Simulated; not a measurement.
# Simulated STM of Cu(100)-p(2x2)-N, hollow site, part 2 of 3

Aim: Tersoff-Hamann images and vacuum spectra of Cu(100)-p(2x2)-N, hollow site.

Plane-wave DFT, PBE-D3(BJ), built-in PAW (the session's first sound run).

So far, work function, upper face (eV): step 2 (relaxation) 4.95.

**3. Band densities for the images**

This step: plane-wave DFT, PBE-D3(BJ), built-in PAW; Tersoff-Hamann images.

In the Tersoff-Hamann model the current follows the density of the states between the Fermi level and the bias, at the tip's place. That density is a faint tail, so the mesh is dense, empty bands are added and converged tightly, and narrow windows give the spectrum.

Contents of input.yaml:

```yaml
crystal:
  lattice:
    - [5.1053109602, 0.0, 0.0]
    - [0.0, 5.1053109602, 0.0]
    - [0.0, 0.0, 23.4287608199]
  atoms:
    - { symbol: Cu, position: [0.25, 0.25, 0.3628019452] }
    - { symbol: Cu, position: [0.25, 0.75, 0.3628019452] }
    - { symbol: Cu, position: [0.75, 0.25, 0.3628019452] }
    - { symbol: Cu, position: [0.75, 0.75, 0.3628019452] }
    - { symbol: Cu, position: [0.0, 0.0, 0.4398440054] }
    - { symbol: Cu, position: [0.0, 0.5, 0.4398440054] }
    - { symbol: Cu, position: [0.5, 0.0, 0.4398440054] }
    - { symbol: Cu, position: [0.5, 0.5, 0.4398440054] }
    - { symbol: Cu, position: [0.25, 0.25, 0.5150771455] }
    - { symbol: Cu, position: [0.25, 0.75, 0.5150963073] }
    - { symbol: Cu, position: [0.75, 0.25, 0.5150963073] }
    - { symbol: Cu, position: [0.75, 0.75, 0.5176437209] }
    - { symbol: Cu, position: [-0.0056456418, -0.0056456418, 0.5929807111] }
    - { symbol: Cu, position: [-0.0056456418, 0.5056456418, 0.5929807111] }
    - { symbol: Cu, position: [0.5056456418, -0.0056456418, 0.5929807111] }
    - { symbol: Cu, position: [0.5056456418, 0.5056456418, 0.5929807111] }
    - { symbol: "N", position: [0.25, 0.25, 0.6131338794] }
kpoints:
  mp_grid: { grid: [12, 12, 1] }
hamiltonian:
  xc: pbe
  dispersion: d3bj
scf:
  occupations: { method: fermi_dirac, width: 0.05 }
  convergence: { dr2_threshold: 1.0e-09 }
  n_extra_bands: 33
efield:
  axis: 3
  dipole_correction: true
  ramp_position: 0.97
  ramp_width: 0.06
output:
  band_densities:
    - { e_range: [-0.1, 0] }
    - { e_range: [-0.5, 0] }
    - { e_range: [-1.0, 0] }
    - { e_range: [0, 0.1] }
    - { e_range: [0, 0.5] }
    - { e_range: [0, 1.0] }
    - { e_range: [-2.0, -1.8] }
    - { e_range: [-1.8, -1.6] }
    - { e_range: [-1.6, -1.4] }
    - { e_range: [-1.4, -1.2] }
    - { e_range: [-1.2, -1.0] }
    - { e_range: [-1.0, -0.8] }
    - { e_range: [-0.8, -0.6] }
    - { e_range: [-0.6, -0.4] }
    - { e_range: [-0.4, -0.2] }
    - { e_range: [-0.2, 0.0] }
    - { e_range: [0.0, 0.2] }
    - { e_range: [0.2, 0.4] }
    - { e_range: [0.4, 0.6] }
    - { e_range: [0.6, 0.8] }
    - { e_range: [0.8, 1.0] }
    - { e_range: [1.0, 1.2] }
    - { e_range: [1.2, 1.4] }
    - { e_range: [1.4, 1.6] }
    - { e_range: [1.6, 1.8] }
    - { e_range: [1.8, 2.0] }
  band_residual_tolerance: 0.0001
  dos: { projected: true, e_range: [-5, 4] }
  write_potential: true
  write_density: true
  volumetric_format: npy
```

Run with:

```console
$ dft run input.yaml --threads 4 --pin off --max-ram 12288MiB --backend cpu --events-out ev --progress --plain --runs-dir out
```

Numbers of over 12 decimals in the logs are rounded to 6 here.

What it wrote:

```text
[...]
Crystal: 17 atoms, lattice volume = 610.652 Å³
Basis set: ecut = 420 eV, 11887 PW (Γ)
Bands: 188, of which v1, the nominal top of the filled ones, is band 155 counted from 1 (154 counted from 0)
Symmetry: 8 space group operations
[...]
k-points: 28 of 144
[...]
SCF iter   1: F=—  HF=-106388.190980 eV  |F-HF|=—  |Δ(HF+E_count)|=         —  Δρ=2.91e-3  dr2=1.26e-1  ethr=1.77e-3  p=-0.038 e·Å  D=-1.12e-2 V/Å  ΔV_dip=0.26 eV  dr2_dipole=6.68e-3  V_vac-E_F(+/−)=4.72/4.46 eV  ⟨swp⟩=7.6  Hψ=22149  notcnv=0  defer=384
[...]
SCF iter  13: F=-106388.203555 eV  HF=-106388.203555 eV  |F-HF|=3.17e-9  |Δ(HF+E_count)|=   3.77e-9  Δρ=3.61e-7  dr2=5.28e-10  ethr=1.00e-12  p=-0.063 e·Å  D=-1.88e-2 V/Å  ΔV_dip=0.44 eV  dr2_dipole=4.26e-12  V_vac-E_F(+/−)=4.92/4.48 eV  ⟨swp⟩=21.3  Hψ=27138  notcnv=0
SCF 1 converged in 13 iterations: F = -106388.203555 eV  dr2 = 5.28e-10
[...]
SCF converged after 13 iterations
Free energy (F): -106388.203555 eV
[...]
Internal energy: -106388.168181 eV  (E = F + TS)
E sigma→0 (E₀):  -106388.185868 eV
Entropy (-TS):   -0.035374 eV (-2.081 meV/atom)
Fermi energy:    2.137617 eV
Dipole field:    D = -0.018808 V/Å  (p = -0.063470 e·Å, saw-weighted, corrected)
Work function:   Φ+ = 4.9232 eV   Φ− = 4.4825 eV
[...]
--- Band table (eV; the first three rows and the last of 28) ---
  k-point 0: bands = [... 151 lower, 1.7744, 1.8246, 1.8246, 1.8728, 1.9639, 2.1063, 2.1063, 2.3835, ... 29 higher]
  k-point 1: bands = [... 151 lower, 1.3719, 1.7084, 1.8990, 1.9012, 2.1713, 2.1998, 2.4483, 2.6334, ... 29 higher]
  k-point 2: bands = [... 151 lower, 1.3417, 1.5015, 2.0234, 2.0628, 2.3879, 2.4743, 2.6332, 3.3431, ... 29 higher]
  k-point 27: bands = [... 151 lower, 0.9241, 1.2750, 1.8896, 1.8896, 2.2881, 2.3510, 3.7638, 3.7638, ... 29 higher]
--- Band densities, each state counted as filled ---
  window                                       electrons  max residual (eV)  cut levels
  e_range: [-0.1, 0]                            0.555556             1.3e-6           0
  e_range: [-0.5, 0]                            3.208333             1.9e-6           0
  e_range: [-1, 0]                              6.777778             1.9e-6           0
  e_range: [0, 0.1]                             0.333333             1.6e-5           0
  e_range: [0, 0.5]                             2.597222             3.8e-5           0
  e_range: [0, 1]                               5.458333             3.8e-5           0
  e_range: [-2, -1.8]                          14.277778             1.4e-6           0
  e_range: [-1.8, -1.6]                        13.986111             1.1e-6           0
  e_range: [-1.6, -1.4]                         9.888889             1.5e-6           0
  e_range: [-1.4, -1.2]                         2.500000             9.7e-7           0
  e_range: [-1.2, -1]                           2.347222             8.5e-7           0
  e_range: [-1, -0.8]                           1.736111             8.8e-7           0
  e_range: [-0.8, -0.6]                         1.250000             1.1e-6           0
  e_range: [-0.6, -0.4]                         1.416667             1.0e-6           0
  e_range: [-0.4, -0.2]                         1.638889             1.9e-6           0
  e_range: [-0.2, 0]                            0.736111             1.7e-6           0
  e_range: [0, 0.2]                             1.013889             2.0e-5           0
  e_range: [0.2, 0.4]                           0.972222             3.8e-5           0
  e_range: [0.4, 0.6]                           1.388889             3.1e-5           0
  e_range: [0.6, 0.8]                           1.194444             3.2e-5           0
  e_range: [0.8, 1]                             0.888889             3.3e-5           0
  e_range: [1, 1.2]                             0.638889             2.9e-5           0
  e_range: [1.2, 1.4]                           1.250000             2.2e-5           0
  e_range: [1.4, 1.6]                           0.944444             2.5e-5           0
  e_range: [1.6, 1.8]                           0.861111             3.0e-5           0
  e_range: [1.8, 2]                             0.611111             2.9e-5           0
```

Wall time 98 s (4 threads of Intel Xeon Platinum 8559C (Emerald Rapids), shared host); peak memory 4.5 GiB; 6.3 min of CPU time.

In the SCF lines HF is the Harris–Foulkes energy and dr2 the Hartree energy of the density residual, in eV; the loop may stop once dr2 is under the threshold and the program's other checks hold. Hψ counts applications of the Hamiltonian.

Numbers from this step:

* energy at zero smearing: -106388.1859 eV
* work function, upper face: 4.923 eV
* work function, lower face: 4.483 eV
* dipole along the normal: -0.06347 e·Å
* decay constant at -0.1 V: 1.213 Å⁻¹
* decay constant at -0.5 V: 1.259 Å⁻¹
* decay constant at -1 V: 1.269 Å⁻¹
* decay constant at +0.1 V: 1.187 Å⁻¹
* decay constant at +0.5 V: 1.245 Å⁻¹
* decay constant at +1 V: 1.201 Å⁻¹
* step between the vacuum levels: 0.4407 eV

Tip height over the top atom over a1 and a2. Constant current at the density 4.511e-06 e/Å^3, sample bias +1 V.

Ten even steps from '_' (3.95 Å) to '@' (4.11 Å):
```
--::..________..::--++****####****++
==--..________..--==**##%%%%%%%%##**
++--::________::--++**%%@@@@@@@@%%**
++==::..____..::==++##%%@@@@@@@@%%##
++==::..____..::==++##%%@@@@@@@@%%##
++--::________::--++**%%@@@@@@@@%%**
==--..________..--==**##%%%%%%%%##**
--::..________..::--++****####****++
::....________....::--==++++++++==--
....____________....::----====----::
..____........____......::::::::....
____............__________....______
____....::::....____________________
____....::::....____________________
____............__________....______
..____........____......::::::::....
....____________....::----====----::
::....________....::--==++++++++==--
```
Columns: a1 from 0 to 0.944; rows upwards: a2 from 0 to 0.944.

Tip height over the top atom over a1 and a2. Constant current at the density 4.720e-07 e/Å^3, sample bias -0.1 V.

Values in Å, 12 rows by 16 columns, each cell a mean:
```
3.97 4.00 4.02 4.04 4.04 4.04 4.02 4.00 3.96 3.92 3.88 3.86 3.85 3.86 3.89 3.92
3.93 3.96 3.99 4.00 4.01 4.00 3.99 3.96 3.92 3.88 3.84 3.81 3.80 3.81 3.84 3.88
3.91 3.94 3.97 3.98 3.99 3.98 3.97 3.94 3.90 3.85 3.81 3.78 3.77 3.78 3.81 3.86
3.92 3.95 3.98 3.99 4.00 3.99 3.97 3.95 3.91 3.86 3.82 3.79 3.78 3.79 3.83 3.87
3.96 3.99 4.01 4.03 4.03 4.03 4.01 3.99 3.95 3.91 3.87 3.84 3.84 3.85 3.88 3.91
4.00 4.03 4.05 4.06 4.07 4.06 4.05 4.03 3.99 3.95 3.92 3.90 3.89 3.90 3.92 3.96
4.04 4.07 4.09 4.11 4.11 4.11 4.09 4.07 4.04 4.00 3.97 3.95 3.94 3.95 3.98 4.01
4.07 4.10 4.12 4.13 4.13 4.13 4.11 4.09 4.06 4.03 4.00 3.98 3.97 3.98 4.00 4.03
4.08 4.11 4.13 4.14 4.14 4.14 4.13 4.11 4.07 4.04 4.02 4.00 3.99 4.00 4.02 4.05
4.08 4.10 4.12 4.14 4.14 4.13 4.12 4.10 4.07 4.04 4.01 3.99 3.98 3.99 4.01 4.04
4.05 4.08 4.10 4.11 4.12 4.11 4.10 4.08 4.04 4.01 3.98 3.96 3.95 3.96 3.98 4.02
4.02 4.05 4.07 4.08 4.09 4.08 4.07 4.04 4.01 3.98 3.94 3.92 3.91 3.92 3.95 3.98
```
Columns: a1 from 0 to 0.944; rows upwards: a2 from 0 to 0.944.

Tip height over the top atom over a1 and a2. Constant current at the density 9.197e-05 e/Å^3, sample bias -0.5 V.

Values in Å, 12 rows by 16 columns, each cell a mean:
```
2.47 2.46 2.45 2.44 2.44 2.44 2.45 2.46 2.47 2.46 2.45 2.44 2.43 2.44 2.45 2.46
2.43 2.41 2.37 2.34 2.33 2.35 2.38 2.41 2.44 2.45 2.45 2.44 2.44 2.44 2.45 2.45
2.41 2.37 2.32 2.28 2.27 2.29 2.33 2.38 2.41 2.43 2.44 2.44 2.44 2.44 2.44 2.43
2.42 2.39 2.35 2.31 2.30 2.31 2.35 2.39 2.42 2.44 2.44 2.44 2.44 2.44 2.44 2.44
2.46 2.45 2.43 2.42 2.41 2.42 2.43 2.45 2.46 2.46 2.45 2.44 2.44 2.44 2.45 2.46
2.49 2.51 2.52 2.52 2.52 2.52 2.52 2.51 2.49 2.47 2.45 2.43 2.42 2.43 2.45 2.47
2.53 2.58 2.62 2.64 2.65 2.64 2.61 2.57 2.52 2.47 2.42 2.38 2.37 2.38 2.42 2.47
2.55 2.62 2.68 2.71 2.72 2.71 2.67 2.61 2.53 2.46 2.38 2.33 2.31 2.33 2.39 2.46
2.56 2.64 2.71 2.74 2.76 2.74 2.70 2.64 2.54 2.45 2.36 2.29 2.27 2.30 2.37 2.46
2.56 2.63 2.69 2.73 2.74 2.73 2.69 2.63 2.54 2.45 2.37 2.31 2.29 2.31 2.38 2.46
2.54 2.59 2.63 2.66 2.67 2.66 2.63 2.59 2.52 2.46 2.41 2.37 2.35 2.37 2.41 2.47
2.51 2.54 2.56 2.57 2.58 2.57 2.56 2.53 2.50 2.47 2.44 2.41 2.40 2.41 2.44 2.47
```
Columns: a1 from 0 to 0.944; rows upwards: a2 from 0 to 0.944.

Tip height over the top atom over a1 and a2. Constant current at the density 1.800e-04 e/Å^3, sample bias -1 V.

Values in Å, 12 rows by 16 columns, each cell a mean:
```
2.48 2.46 2.45 2.43 2.43 2.43 2.45 2.47 2.48 2.48 2.48 2.47 2.47 2.47 2.48 2.48
2.45 2.42 2.38 2.34 2.33 2.35 2.38 2.42 2.45 2.47 2.48 2.48 2.48 2.48 2.48 2.47
2.43 2.39 2.33 2.29 2.27 2.29 2.34 2.39 2.44 2.47 2.48 2.49 2.49 2.49 2.48 2.46
2.44 2.40 2.35 2.31 2.30 2.31 2.36 2.40 2.45 2.47 2.48 2.49 2.49 2.49 2.48 2.47
2.47 2.45 2.43 2.41 2.40 2.41 2.43 2.45 2.47 2.48 2.48 2.48 2.47 2.48 2.48 2.48
2.49 2.50 2.51 2.51 2.51 2.51 2.51 2.50 2.49 2.48 2.46 2.45 2.44 2.45 2.47 2.48
2.52 2.56 2.60 2.62 2.63 2.62 2.60 2.56 2.51 2.47 2.42 2.39 2.38 2.39 2.43 2.47
2.54 2.60 2.66 2.69 2.70 2.69 2.65 2.60 2.52 2.45 2.38 2.33 2.32 2.34 2.39 2.46
2.55 2.62 2.69 2.72 2.74 2.72 2.68 2.62 2.53 2.44 2.35 2.29 2.27 2.30 2.36 2.45
2.54 2.62 2.67 2.71 2.72 2.71 2.67 2.61 2.53 2.44 2.37 2.31 2.29 2.31 2.37 2.45
2.53 2.58 2.62 2.64 2.65 2.64 2.61 2.57 2.51 2.46 2.41 2.38 2.37 2.38 2.42 2.47
2.51 2.53 2.55 2.56 2.56 2.56 2.54 2.53 2.50 2.48 2.45 2.43 2.42 2.43 2.45 2.48
```
Columns: a1 from 0 to 0.944; rows upwards: a2 from 0 to 0.944.

Density over a1 and a2. Constant height 4 Å over the top atom, sample bias -0.5 V.

Values in units of 1e-6 e/Å³, 12 rows by 16 columns, each cell a mean:
```
2.1 2.1 2.1 2.1 2.1 2.1 2.1 2.1 2.1 2.1 2.0 2.0 2.0 2.0 2.0 2.1
2.0 2.0 1.9 1.9 1.9 1.9 1.9 2.0 2.0 2.0 2.0 2.0 2.0 2.0 2.0 2.0
2.0 1.9 1.9 1.8 1.8 1.8 1.9 1.9 2.0 2.0 2.0 2.0 2.0 2.0 2.0 2.0
2.0 1.9 1.9 1.9 1.8 1.9 1.9 1.9 2.0 2.0 2.0 2.0 2.0 2.0 2.0 2.0
2.1 2.1 2.1 2.1 2.1 2.1 2.1 2.1 2.1 2.0 2.0 2.0 2.0 2.0 2.0 2.1
2.2 2.2 2.3 2.3 2.3 2.3 2.3 2.2 2.2 2.1 2.0 2.0 2.0 2.0 2.0 2.1
2.3 2.4 2.6 2.6 2.7 2.6 2.6 2.4 2.3 2.1 2.0 1.9 1.9 1.9 2.0 2.1
2.4 2.6 2.7 2.9 2.9 2.9 2.7 2.6 2.3 2.1 2.0 1.9 1.8 1.9 2.0 2.1
2.4 2.6 2.9 3.0 3.0 3.0 2.8 2.6 2.4 2.1 2.0 1.8 1.8 1.8 2.0 2.2
2.4 2.6 2.8 2.9 3.0 2.9 2.8 2.6 2.3 2.1 2.0 1.9 1.8 1.9 2.0 2.2
2.3 2.5 2.6 2.7 2.7 2.7 2.6 2.5 2.3 2.1 2.0 1.9 1.9 1.9 2.0 2.1
2.2 2.3 2.4 2.4 2.5 2.4 2.4 2.3 2.2 2.1 2.0 2.0 1.9 2.0 2.0 2.1
```
Columns: a1 from 0 to 0.944; rows upwards: a2 from 0 to 0.944.

Table of local density of states 4 A over the top atom by energy, zero at the Fermi level; values in e/(Å³ eV):

| energy (eV) | mean over the cell | over N (atom 17) | over Cu (atom 13) |
| --- | --- | --- | --- |
| -1.90 | 2.3e-6 | 1.7e-6 | 2.4e-6 |
| -1.70 | 2.3e-6 | 2.2e-6 | 2.4e-6 |
| -1.50 | 1.5e-6 | 1.4e-6 | 1.5e-6 |
| -1.30 | 3.3e-6 | 3.3e-6 | 3.3e-6 |
| -1.10 | 3.6e-6 | 4.8e-6 | 3.6e-6 |
| -0.90 | 2.7e-6 | 2.8e-6 | 2.7e-6 |
| -0.70 | 3.2e-6 | 3.5e-6 | 3.3e-6 |
| -0.50 | 7.5e-6 | 1.1e-5 | 7.4e-6 |
| -0.30 | 4.8e-6 | 6.7e-6 | 4.9e-6 |
| -0.10 | 2.4e-6 | 3.4e-6 | 2.4e-6 |
| -0.05 | 4.7e-6 | 6.8e-6 | 4.8e-6 |
| 0.05 | 1.7e-6 | 2.2e-6 | 1.7e-6 |
| 0.10 | 4.3e-6 | 7.1e-6 | 4.2e-6 |
| 0.30 | 2.7e-6 | 3.8e-6 | 2.5e-6 |
| 0.50 | 3.8e-6 | 5.0e-6 | 3.7e-6 |
| 0.70 | 4.5e-6 | 3.8e-6 | 4.5e-6 |
| 0.90 | 7.3e-6 | 2.0e-6 | 7.3e-6 |
| 1.10 | 9.1e-6 | 2.9e-6 | 9.1e-6 |
| 1.30 | 2.0e-5 | 1.0e-5 | 2.0e-5 |
| 1.50 | 8.3e-6 | 5.1e-6 | 8.5e-6 |
| 1.70 | 1.1e-5 | 8.3e-7 | 1.1e-5 |
| 1.90 | 1.2e-5 | 5.7e-6 | 1.2e-5 |

States from 0 to 1 eV. Planar mean of the window's density against height over the top atom:

| height over the top atom (Å) | planar mean of the window's density (e/Å³) |
| --- | --- |
| 1.50 | 0.00170 |
| 1.75 | 9.5e-4 |
| 2.00 | 5.3e-4 |
| 2.25 | 2.9e-4 |
| 2.50 | 1.6e-4 |
| 2.75 | 9.0e-5 |
| 3.00 | 5.0e-5 |
| 3.25 | 2.7e-5 |
| 3.50 | 1.5e-5 |
| 3.75 | 8.2e-6 |
| 4.00 | 4.5e-6 |
| 4.25 | 2.5e-6 |
| 4.50 | 1.4e-6 |
| 4.75 | 7.4e-7 |
| 5.00 | 4.1e-7 |
| 5.25 | 2.3e-7 |
| 5.50 | 1.2e-7 |
| 5.75 | 6.9e-8 |
| 6.00 | 3.8e-8 |
| 6.25 | 2.1e-8 |
| 6.50 | 1.1e-8 |
| 6.75 | 6.0e-9 |
| 7.00 | 3.2e-9 |
| 7.25 | 1.6e-9 |

Projected DOS per atom over height of the atomic layer and energy from the Fermi level. Layers: Cu4 Cu4 Cu4 Cu4 N from below.

Ten even steps from '_' (0.08 states/eV) to '@' (5.35 states/eV), each cell a mean:
```
__________
__________
__________
__________
__________
__________
__________
__________
__________
__________
________..
________..
..______..
@@**==::__
@@++%%**__
%%++==%%__
******##__
--++++++__
::==--==__
..++++--__
..----..__
__........
```
Columns: height of the atomic layer (Å) from 8.5 to 14.4 (not evenly spaced); rows upwards: energy from the Fermi level (eV) from -4.97 to 3.92.

Band density in the ca plane at fractional y = 0.250, with atoms of Cu and N within 0.2 Å of it.

Values in units of 1e-2 Å⁻³, 8 rows by 16 columns, each cell a mean:
```
0.0 0.1 0.3 0.1 0.1 0.1 0.2 0.1 0.1 0.0 0.0 0.0 0.0 0.0 0.0 0.0
0.0 0.0 1.5 0.1 0.1 0.4 1.4 0.1 0.1 0.0 0.0 0.0 0.0 0.0 0.0 0.0
0.0 0.1 0.9 0.1 0.1 0.3 0.8 0.1 0.1 0.0 0.0 0.0 0.0 0.0 0.0 0.0
0.0 0.1 0.2 0.1 0.1 0.1 0.2 0.1 0.1 0.0 0.0 0.0 0.0 0.0 0.0 0.0
0.0 0.1 0.3 0.1 0.1 0.1 0.2 0.1 0.4 0.1 0.0 0.0 0.0 0.0 0.0 0.0
0.0 0.1 1.5 0.1 0.1 0.7 1.9 0.5 2.1 0.2 0.0 0.0 0.0 0.0 0.0 0.0
0.0 0.1 0.9 0.1 0.1 0.4 1.1 0.4 1.5 0.2 0.0 0.0 0.0 0.0 0.0 0.0
0.0 0.1 0.2 0.2 0.1 0.1 0.1 0.1 0.2 0.1 0.0 0.0 0.0 0.0 0.0 0.0
```
Columns run along c (16.0 Å, from fractional 0.26 to 0.94 of the cell), rows up along a (5.1 Å). Atoms in or near the plane, at fractional coordinates: Cu at (0.36, 0.25), Cu at (0.36, 0.75), Cu at (0.52, 0.25), Cu at (0.52, 0.75), N at (0.61, 0.25).

Band density in the ca plane at fractional y = 0.250, with atoms of Cu and N within 0.2 Å of it.

Ten steps, logarithmic in the rise over the least value, from '0' (0.00 Å⁻³) to '9' (0.26 Å⁻³), each cell a mean:
```
00123333322222222221111111000000000000000000
00123445322222234542111111000000000000000000
00124589631122369952111110000000000000000000
00134589631122369962111110000000000000000000
00123467422222357752111110000000000000000000
00123343322222233331111111000000000000000000
00122333322222222221111221100000000000000000
00122333322222222221123333110000000000000000
00123344322223334431356664310000000000000000
00123478521223468852479986310000000000000000
00123489621223469962589996420000000000000000
00123356422223346632467875310000000000000000
00122333322223322321234543210000000000000000
00122333322222222221112222100000000000000000
```
Columns run along c (16.0 Å, from fractional 0.26 to 0.94 of the cell), rows up along a (5.1 Å). Atoms in or near the plane, at fractional coordinates: Cu at (0.36, 0.25), Cu at (0.36, 0.75), Cu at (0.52, 0.25), Cu at (0.52, 0.75), N at (0.61, 0.25).

Band density in the ca plane at fractional y = 0.250, with atoms of Cu and N within 0.2 Å of it.

Ten steps, logarithmic in the rise over the least value, from '0' (0.00 Å⁻³) to '9' (0.52 Å⁻³), each cell a mean:
```
00122333222222222221111111000000000000000000
00123345321222245531111111000000000000000000
00123578621122369952111110000000000000000000
00124589631122369952111110000000000000000000
00123467421122357742111110000000000000000000
00123333222222233321111111000000000000000000
00112333222222222221112221100000000000000000
00112333222222222221223433110000000000000000
00123345321222334432356764210000000000000000
00123478521223468852479986310000000000000000
00123589621123469962589996420000000000000000
00123466421223346642467875310000000000000000
00122333222222222322234553210000000000000000
00112333222222222221122222100000000000000000
```
Columns run along c (16.0 Å, from fractional 0.26 to 0.94 of the cell), rows up along a (5.1 Å). Atoms in or near the plane, at fractional coordinates: Cu at (0.36, 0.25), Cu at (0.36, 0.75), Cu at (0.52, 0.25), Cu at (0.52, 0.75), N at (0.61, 0.25).

By hand: a state at energy E under a flat barrier decays with κ = 0.512 √(barrier in eV) Å⁻¹. For the window at +0.1 V the mean barrier is 4.92 − (+0.05) = 4.87 eV, so κ = 1.13 Å⁻¹ for states at the zone centre; the fit gives 1.19 Å⁻¹. It is larger, as for states with momentum along the surface, which decay faster.

Over the biases and setpoints the corrugation runs from 0.17 to 0.51 Å.

(Part 2 of 3 ends here.)

[Logs are printed without paths, hosts, clocks, repeated set-up lines and the standing remarks that a program may print on its own settings, such as how far it seeks lower states.]

[Hosts, paths, dates, database ids (printed as entryN), source tags and the programs' standing remarks are cut or masked in the printed files.]
